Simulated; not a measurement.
Records of electronic-structure calculations.

### The 2H-WS2 bilayer (2H stacking) between two gates

The cell holds 6 atoms: 4 S and 2 W. Its edges and angles: a = 3.157 Å, b = 3.157 Å, c = 49.235 Å, α = 90.0°, β = 90.0°, γ = 120.0°. Regions: layer 1: 2H-WS2, 3 atoms (2 S and 1 W); layer 2: 2H-WS2, 3 atoms (2 S and 1 W). Vacuum lies along c.

```xyz
6
Lattice="3.1569 0.0000 0.0000 -1.5785 2.7340 0.0000 0.0000 0.0000 49.2348" Properties=species:S:1:pos:R:3
S     0.0000    1.8227   20.0000
W     0.0000    0.0000   21.5765
S     0.0000    1.8227   23.1512
S     0.0000    0.0000   26.0836
W     0.0000    1.8227   27.6582
S     0.0000    0.0000   29.2348
```

```
method                                   : plane-wave DFT, PBE-D3(BJ), built-in PAW (set soft_1); PAW set soft_1 (and 1 further level or step)
program                                  : unnamed code
settings of one run                      : cutoff 420 eV, 30×30×1 k-mesh, Fermi-Dirac occupations, smearing width 0.02585 eV, 2 layers, stack 2H-WS2 bilayer (2H stacking), gates two, opposite, displacement field 0, PAW set soft 1, distance from the layer to a gate 5 Å
cost                                     : 9 runs, 9.6 min in all on 4 threads of Arm Neoverse V1, shared host (the runs of this entry)
notes                                    : The program’s warnings: xc potential rough in thin density. Spin-orbit coupling is left out, which matters for the bands of elements this heavy.
gap with uncharged gates                 : 1.35 eV
electrostatic distance between the gates : 9.01 Å
geometric distance between the gates     : 19.2 Å
gap at 3.62 V/nm                         : 1.27 eV
```

The gap goes from 1.35 to 1.27 eV at 3.6 V/nm. The layers screen the field: the voltage is that of a vacuum gap 10.2 Å narrower than the real distance.

[Logs are printed without paths, hosts, clocks, repeated set-up lines and the standing remarks that a program may print on its own settings, such as how far it seeks lower states.]

[Hosts, paths, dates, database ids (printed as entryN), source tags and the programs' standing remarks are cut or masked in the printed files.]

[Maps of the electrostatic potential energy from the program leave out the sawtooth potential of an applied field or a dipole correction, so their vacuum need not be flat; planar profiles and work functions include it.]
